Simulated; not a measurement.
# Cd (P6_3/mmc): converging λ and the resistivity, part 2 of 6

Each step names its level of theory.

So far. Step 2 (Tight relaxation): The largest force is now zero by symmetry and the largest stress component 0.0066 GPa, small enough for phonons.

## 3. Resistivity: k mesh 12×12×5 (continued)

Level of this step: DFT PBE, scalar-relativistic, plane waves, PAW.

300 K. The cumulative share of the conductivity by mean free path:

```tsv
mean free path (nm)	along x	along z
3.98	0.00360	0.00644
4.47	0.0112	0.0152
5.01	0.0183	0.0193
5.62	0.0335	0.0270
6.31	0.143	0.271
7.08	0.198	0.651
7.94	0.236	0.667
8.91	0.303	0.681
10	0.466	0.701
11.2	0.633	0.785
12.6	0.799	0.905
```

Resistivity by mesh:

```tsv
mesh	T (K)	mean rho (μΩ cm)
12x12x8	20	0.6243
12x12x8	300	15.41
12x12x8	800	42.39
6x6x4	20	0.7411
6x6x4	300	20.72
6x6x4	800	53.31
```

The modes, Cd has structure finer than the step of the table below, so its rows give means over 5 cm⁻¹, whole bins alone (the curve runs from -10 to 159 cm⁻¹). Peaks (cm⁻¹: height): 24.1: 0.0747, 68.8: 0.0710, 100.8: 0.0345, 128.5: 0.0715.

Phonopy on the run's constants, 21x21x9 mesh, Gaussian sigma 2.0 cm⁻¹. The modes, Cd by wavenumber; means over each step:

```tsv
wavenumber (cm⁻¹)	modes, Cd (1/cm⁻¹/cell)
-5	1.8e-5
0	3.7e-4
5	0.00184
10	0.00777
15	0.0285
20	0.0490
25	0.0720
30	0.0683
35	0.0624
40	0.0517
45	0.0490
50	0.0456
55	0.0473
60	0.0522
65	0.0630
70	0.0675
75	0.0525
80	0.0370
85	0.0317
90	0.0342
95	0.0237
100	0.0298
105	0.0210
110	0.0238
115	0.0213
120	0.0313
125	0.0560
130	0.0666
135	0.0527
140	0.0394
145	0.0118
150	4.3e-4
155	0
```

Harmonic mean-square displacement, third of the trace. U eq, by row:

```tsv
T (K)	Cd1 U_eq (Å²)	Cd2 U_eq (Å²)
0	0.00304	0.00304
100	0.01461	0.01461
300	0.04289	0.04289
600	0.0856	0.0856
```

By its own test the run is not converged in the mesh. λ = 0.893 and 15.4 μΩ cm at 300 K. The run's own test puts 44 % between its two finest meshes on the component of the resistivity at 300 K that moves most, so it is not converged. By the run's own test λ moves by 17 % between its two finest scattering meshes.

## 4. Electron–phonon run: k mesh 6×6×3

The k mesh carries the ground state and the response; it alone departs from the middle rung (q 3×3×1, k 9×9×4, scattering 12×12×8, Methfessel–Paxton 0.2 eV or Gaussian 0.15 eV for a magnet, default cutoff).

input.yaml

```yaml
crystal:
  lattice:
    - [2.9981072277, 0.0, 0.0]
    - [-1.4990536139, 2.5964370224, 0.0]
    - [0.0, 0.0, 5.9328212044]
  atoms:
    - { symbol: Cd, position: [0.3333333333, 0.6666666667, 0.25] }
    - { symbol: Cd, position: [0.6666666667, 0.3333333333, 0.75] }
kpoints:
  mp_grid: { grid: [6, 6, 3] }
hamiltonian:
  xc: pbe
scf:
  occupations: { method: methfessel_paxton, width: 0.2 }
output:
  eigenvalues: true
phonons:
  method: dfpt
  qmesh: [3, 3, 1]
  temperatures: { t_max: 1000, t_step: 50 }
  qpath:
    path:
      - [[0.0, 0.0, 0.0], [0.5, 0.0, 0.0], [0.33333333, 0.33333333, 0.0], [0.0, 0.0, 0.0], [0.0, 0.0, 0.5], [0.5, 0.0, 0.5], [0.33333333, 0.33333333, 0.5], [0.0, 0.0, 0.5]]
      - [[0.5, 0.0, 0.5], [0.5, 0.0, 0.0]]
      - [[0.33333333, 0.33333333, 0.5], [0.33333333, 0.33333333, 0.0]]
    npoints: 10
  electrical_resistivity:
    mesh: [12, 12, 8]
    temperatures: [20.0, 50.0, 80.0, 100.0, 150.0, 200.0, 273.0, 300.0, 400.0, 500.0, 600.0, 800.0]
  superconductivity: { mesh: [12, 12, 8], eliashberg_equations: false }
```

On the command line:

```bash
$ dft run input.yaml --threads 4 --pin off --max-ram 10240MiB --backend cpu --events-out ev --progress --plain --runs-dir out
```

Numbers of over 12 decimals in the logs are rounded to 6 here.

Log:

```text
[the first part of the log is left out]
  E_local      = -6131.717565  (includes V_loc(G=0)·N_el)
  E_nonlocal   = 64.068774
  E_hartree    = 2872.590239
  E_xc         = -354.042567
  E_vxc        = -444.045558  (∫ρ·V_xc dr)
  E_paw        = -8164.113349  (= ΣΔE_a)
  E_vpaw       = -1076.653644  (= ΣTr[D̂ρ^β])
  E_aug_tail   = 0.000027  (compensation charges beyond the density's cutoff)
  E_ewald      = -5804.897667
  E_smearing   = -0.007190  (= −TS)
  E_closure    = 0.000000  (closes the sum)
  Σ components = -16508.896756   (vs F -16508.896756, Δ=0.00e0)
--- Band table (eV; the first three rows and the last of 14) ---
  k-point 0: bands = ["-89.5424", "-89.5419", "-50.5888", "-50.5781", "-50.5720", "-50.5720", "-50.5710", "-50.5710", "3.7772", "3.9503", "4.3291", "4.3291", "4.3627", "4.3627", "4.8807", "4.8807", "5.0485", "5.0485", "5.0907", "9.9340", "10.6063", "22.3117", "26.5775", "27.3560"]
  k-point 1: bands = ["-89.5423", "-89.5421", "-50.5862", "-50.5808", "-50.5718", "-50.5718", "-50.5713", "-50.5713", "3.8204", "3.9072", "4.3319", "4.3319", "4.3492", "4.3492", "4.9284", "4.9284", "5.0118", "5.0118", "5.6780", "7.4164", "14.0979", "18.6473", "27.4338", "27.8978"]
  k-point 2: bands = ["-89.5415", "-89.5410", "-50.5870", "-50.5840", "-50.5830", "-50.5775", "-50.5752", "-50.5740", "3.9533", "4.1086", "4.2600", "4.3669", "4.5604", "4.5881", "4.6642", "4.8046", "4.8143", "5.0395", "5.7370", "10.3807", "11.5644", "22.5994", "23.1644", "25.4551"]
  k-point 13: bands = ["-89.5381", "-89.5381", "-50.6059", "-50.6056", "-50.6056", "-50.6049", "-50.5777", "-50.5777", "4.2759", "4.2865", "4.2865", "4.4485", "4.5200", "4.5200", "4.6012", "4.6501", "4.9817", "4.9817", "14.2234", "14.2234", "14.7152", "15.7435", "15.7435", "16.1991"]
--- Phonons (Γ-DFPT): 2 representative perturbations + reference (Σ response iterations 10) ---
  ASR residual: 7.454e-6 → 0.000e0 eV/Å²; symmetrization residual: 2.454e-10 eV/Å²
  ASR residual per site (eV/Å²): 7.45e-6 7.45e-6
  Γ frequencies (cm⁻¹): -4.81 -4.81 0.00 0.00 0.00 95.58
--- Phonons (arbitrary-q DFPT): 3 irreducible q on the 3×3×1 mesh ---
  q = [0.0000, 0.0000, 0.0000] (star 1, of the zone-centre solve; hermiticity 1.29e-10, symmetrization 6.56e-11): -4.81 -4.81 -0.00 0.00 0.00 95.58
  q = [0.0000, 0.3333, 0.0000] (star 6, 3 solved perturbations on 42 of 108 k-point pairs; hermiticity 5.57e-8, symmetrization 1.18e-9): -42.53 -28.55 59.46 61.95 112.52 122.98
  q = [0.3333, 0.3333, 0.0000] (star 2, 2 solved perturbations in 62 linear systems a pass and spin channel, the states on 42 of 108 k-point pairs; hermiticity 1.68e-8, symmetrization 8.38e-9): 32.12 32.12 100.10 102.43 102.43 115.30
  sum rule: each row above includes the acoustic sum rule's correction from the zone centre's row sums; it moved no ω² by more than (0.13 cm⁻¹)²
  mesh force constants: q→R imaginary residual 2.30e-16; ASR residual 7.454e-6 → 0.000e0 eV/Å²; symmetrization residual 4.441e-15 eV/Å²
  interpolated dispersion: 93 rows × 6 modes
  density of states and harmonic sums: on the 24×24×11 q-mesh, interpolated from the force constants of a 3×3×1 supercell (no non-analytic term)
  largest difference from the sums on the solved wave vectors: F 1.59e-1 eV, S 2.04e-4 and C_V 4.61e-5 eV/K
  zero-point energy: 0.022700 eV/cell   skipped modes (ω ≤ 0): 494, of them read as no rigid motion or as one in doubt: 491 (1.359e0 modes/cell left out, lowest -54.56 cm⁻¹)   left out of the sums: 2.27e-1 of the cell's modes: C_V's classical limit lies that fraction below 3 k_B per atom; for a crystal, a wire or a layer, F and S can be off by more, and a phonons.interpolated_qmesh denser along its periods is the remedy for the sampling
Error: electrical resistivity: the mode of lowest frequency at the wavevector [0.0000, -0.5000, 0.0000] is imaginary, -54.56 cm⁻¹ (written negative): the force constants describe an unstable lattice; relax the structure, enlarge phonons.supercell (under dfpt, kpoints.mp_grid), or, with a block electrical_resistivity or superconductivity, name a file of force constants under which the crystal is stable (phonons.electron_phonon_force_constants)
The harmonic force constants that this run solved are whole in <dir>
```

It took 7.7 s on 4 threads of Intel Xeon 6975P-C (Granite Rapids), shared host; peak memory 0.58 GiB.

The run ended with an error.

The program's message: “electrical resistivity: the mode of lowest frequency at the wavevector [0.0000, -0.5000, 0.0000] is imaginary, -54.56 cm⁻¹ (written negative): the force constants describe an unstable lattice; relax t …”

The run stops because a mode is imaginary on the scattering mesh, where no scattering rate is defined; denser k meshes, other smearings and, between solved wavevectors, finer q meshes show whether the instability is real.

## 5. Coupling and resistivity: scattering mesh 24×24×8

input.yaml, as its differences from that of step 4:

```diff
@@ -9,3 +9,3 @@
 kpoints:
-  mp_grid: { grid: [6, 6, 3] }
+  mp_grid: { grid: [9, 9, 4] }
 hamiltonian:
@@ -27,4 +27,4 @@
   electrical_resistivity:
-    mesh: [12, 12, 8]
+    mesh: [24, 24, 8]
     temperatures: [20.0, 50.0, 80.0, 100.0, 150.0, 200.0, 273.0, 300.0, 400.0, 500.0, 600.0, 800.0]
-  superconductivity: { mesh: [12, 12, 8], eliashberg_equations: false }
+  superconductivity: { mesh: [24, 24, 8], eliashberg_equations: false }
```

Log:

```text
[the first part of the log is left out]
  E_local      = -6131.640067  (includes V_loc(G=0)·N_el)
  E_nonlocal   = 64.047832
  E_hartree    = 2872.554646
  E_xc         = -354.035094
  E_vxc        = -444.036784  (∫ρ·V_xc dr)
  E_paw        = -8164.053041  (= ΣΔE_a)
  E_vpaw       = -1076.537919  (= ΣTr[D̂ρ^β])
  E_aug_tail   = 0.000027  (compensation charges beyond the density's cutoff)
  E_ewald      = -5804.897667
  E_smearing   = -0.000021  (= −TS)
  E_closure    = -0.000000  (closes the sum)
  Σ components = -16508.900241   (vs F -16508.900241, Δ=0.00e0)
--- Band table (eV; the first three rows and the last of 36) ---
  k-point 0: bands = ["-89.5434", "-89.5429", "-50.5960", "-50.5853", "-50.5693", "-50.5693", "-50.5683", "-50.5683", "3.7789", "3.9514", "4.3370", "4.3370", "4.3706", "4.3706", "4.8773", "4.8773", "5.0452", "5.0452", "5.0890", "9.9345", "10.6018", "22.3091", "26.5821", "27.3631"]
  k-point 1: bands = ["-89.5434", "-89.5430", "-50.5944", "-50.5869", "-50.5691", "-50.5691", "-50.5684", "-50.5684", "3.8042", "3.9264", "4.3380", "4.3380", "4.3623", "4.3623", "4.9059", "4.9059", "5.0242", "5.0242", "5.4195", "8.0196", "13.0662", "19.8286", "27.3953", "28.0665"]
  k-point 2: bands = ["-89.5432", "-89.5432", "-50.5907", "-50.5907", "-50.5688", "-50.5688", "-50.5688", "-50.5688", "3.8653", "3.8653", "4.3465", "4.3465", "4.3465", "4.3465", "4.9687", "4.9687", "4.9687", "4.9687", "6.4050", "6.4050", "16.3014", "16.3014", "27.6172", "27.6172"]
  k-point 35: bands = ["-89.5391", "-89.5391", "-50.6030", "-50.6030", "-50.6027", "-50.6027", "-50.5847", "-50.5847", "4.2575", "4.2575", "4.3782", "4.3782", "4.5361", "4.5361", "4.6112", "4.6112", "4.9985", "4.9985", "14.7237", "14.7237", "14.9939", "14.9939", "15.3792", "15.3792"]
--- Phonons (Γ-DFPT): 2 representative perturbations + reference (Σ response iterations 10) ---
  ASR residual: 6.345e-6 → 0.000e0 eV/Å²; symmetrization residual: 2.448e-10 eV/Å²
  ASR residual per site (eV/Å²): 6.35e-6 6.35e-6
  Γ frequencies (cm⁻¹): 0.00 0.00 0.00 25.63 25.63 83.43
--- Phonons (arbitrary-q DFPT): 3 irreducible q on the 3×3×1 mesh ---
  q = [0.0000, 0.0000, 0.0000] (star 1, of the zone-centre solve; hermiticity 1.69e-10, symmetrization 8.61e-11): -0.00 -0.00 0.00 25.63 25.63 83.43
  q = [0.0000, 0.3333, 0.0000] (star 6, 3 solved perturbations on 135 of 324 k-point pairs; hermiticity 8.74e-8, symmetrization 1.08e-9): 7.99 45.37 60.99 62.60 120.21 126.39
  q = [0.3333, 0.3333, 0.0000] (star 2, 2 solved perturbations in 192 linear systems a pass and spin channel, the states on 135 of 324 k-point pairs; hermiticity 1.39e-8, symmetrization 6.96e-9): 21.20 21.20 112.99 114.57 114.57 119.92
  sum rule: each row above includes the acoustic sum rule's correction from the zone centre's row sums; it moved no ω² by more than (0.12 cm⁻¹)²
  mesh force constants: q→R imaginary residual 1.53e-16; ASR residual 6.345e-6 → 0.000e0 eV/Å²; symmetrization residual 2.665e-15 eV/Å²
  interpolated dispersion: 93 rows × 6 modes
  density of states and harmonic sums: on the 24×24×11 q-mesh, interpolated from the force constants of a 3×3×1 supercell (no non-analytic term)
  largest difference from the sums on the solved wave vectors: F 3.65e-2 eV, S 6.34e-5 and C_V 2.70e-5 eV/K
  zero-point energy: 0.026362 eV/cell   skipped modes (ω ≤ 0): 18, of them read as no rigid motion or as one in doubt: 15 (1.989e-2 modes/cell left out, lowest -5.38 cm⁻¹)   left out of the sums: 3.39e-3 of the cell's modes: C_V's classical limit lies that fraction below 3 k_B per atom; for a crystal, a wire or a layer, F and S can be off by more, and a phonons.interpolated_qmesh denser along its periods is the remedy for the sampling
Error: electrical resistivity: the mode of lowest frequency at the wavevector [0.0000, 0.1667, 0.0000] is imaginary, -5.38 cm⁻¹ (written negative): every mode at the wavevectors of the force constants' own supercell is real, and this one is interpolated between them; take force constants of more repeats (phonons.supercell, under dfpt phonons.qmesh), or, with a block electrical_resistivity or superconductivity, name a file of force constants under which the crystal is stable (phonons.electron_phonon_force_constants)
The harmonic force constants that this run solved are whole in <dir>
```

Wall time 21 s (4 threads); peak memory 0.72 GiB.

The run ended with an error.

The program's message: “electrical resistivity: the mode of lowest frequency at the wavevector [0.0000, 0.1667, 0.0000] is imaginary, -5.38 cm⁻¹ (written negative): every mode at the wavevectors of the force constants' own s …”

The run stops because a mode is imaginary on the scattering mesh, where no scattering rate is defined; denser k meshes, other smearings and, between solved wavevectors, finer q meshes show whether the instability is real.

## 6. Resistivity, another input

Exact exchange is asked for in the same input.

This step: DFT HSE06, scalar-relativistic, plane waves, PAW.

input.yaml, the sections that differ from step 5:

```yaml
kpoints:
  mp_grid: { grid: [6, 6, 3] }
hamiltonian:
  xc: hse06
scf:
  occupations: { method: methfessel_paxton, width: 0.2 }
  max_iter: 90
phonons:
  method: dfpt
  qmesh: [2, 2, 1]
  temperatures: { t_max: 1000, t_step: 50 }
  qpath:
    path:
      - [[0.0, 0.0, 0.0], [0.5, 0.0, 0.0], [0.33333333, 0.33333333, 0.0], [0.0, 0.0, 0.0], [0.0, 0.0, 0.5], [0.5, 0.0, 0.5], [0.33333333, 0.33333333, 0.5], [0.0, 0.0, 0.5]]
      - [[0.5, 0.0, 0.5], [0.5, 0.0, 0.0]]
      - [[0.33333333, 0.33333333, 0.5], [0.33333333, 0.33333333, 0.0]]
    npoints: 10
  electrical_resistivity:
    mesh: [12, 12, 8]
    temperatures: [20.0, 50.0, 80.0, 100.0, 150.0, 200.0, 273.0, 300.0, 400.0, 500.0, 600.0, 800.0]
  superconductivity: { mesh: [12, 12, 8], eliashberg_equations: false }
  electron_occupations: "off"
# crystal, output: as in step 5
```

Log:

```text
Error: phonons.electrical_resistivity / phonons.superconductivity / phonons.carrier_mobility with hamiltonian.xc: <hybrid> — the change of the exact-exchange operator with a displacement is not formed, and the coupling would lack it; use a semilocal functional, or remove phonons.electrical_resistivity, phonons.superconductivity and phonons.carrier_mobility, as far as the deck holds them
```

Wall time 0.03 s (4 threads); peak memory 0.042 GiB.

The input was rejected at the start.

The program's message: “Error: phonons.electrical_resistivity / phonons.superconductivity / phonons.carrier_mobility with hamiltonian.xc: <hybrid> — the change of the exact-exchange operator with a displacement is not formed …”

The change that led to it: xc = "hse06".

The input has a hybrid functional; the first mend is to keep a semilocal functional here, or ask for couplings at a supercell's wavevectors.

[end of part 2 of 6]

[Logs are printed without paths, hosts, clocks, repeated set-up lines and the standing remarks that a program may print on its own settings, such as how far it seeks lower states.]

[Hosts, paths, dates, database ids (printed as entryN), source tags and the programs' standing remarks are cut or masked in the printed files.]
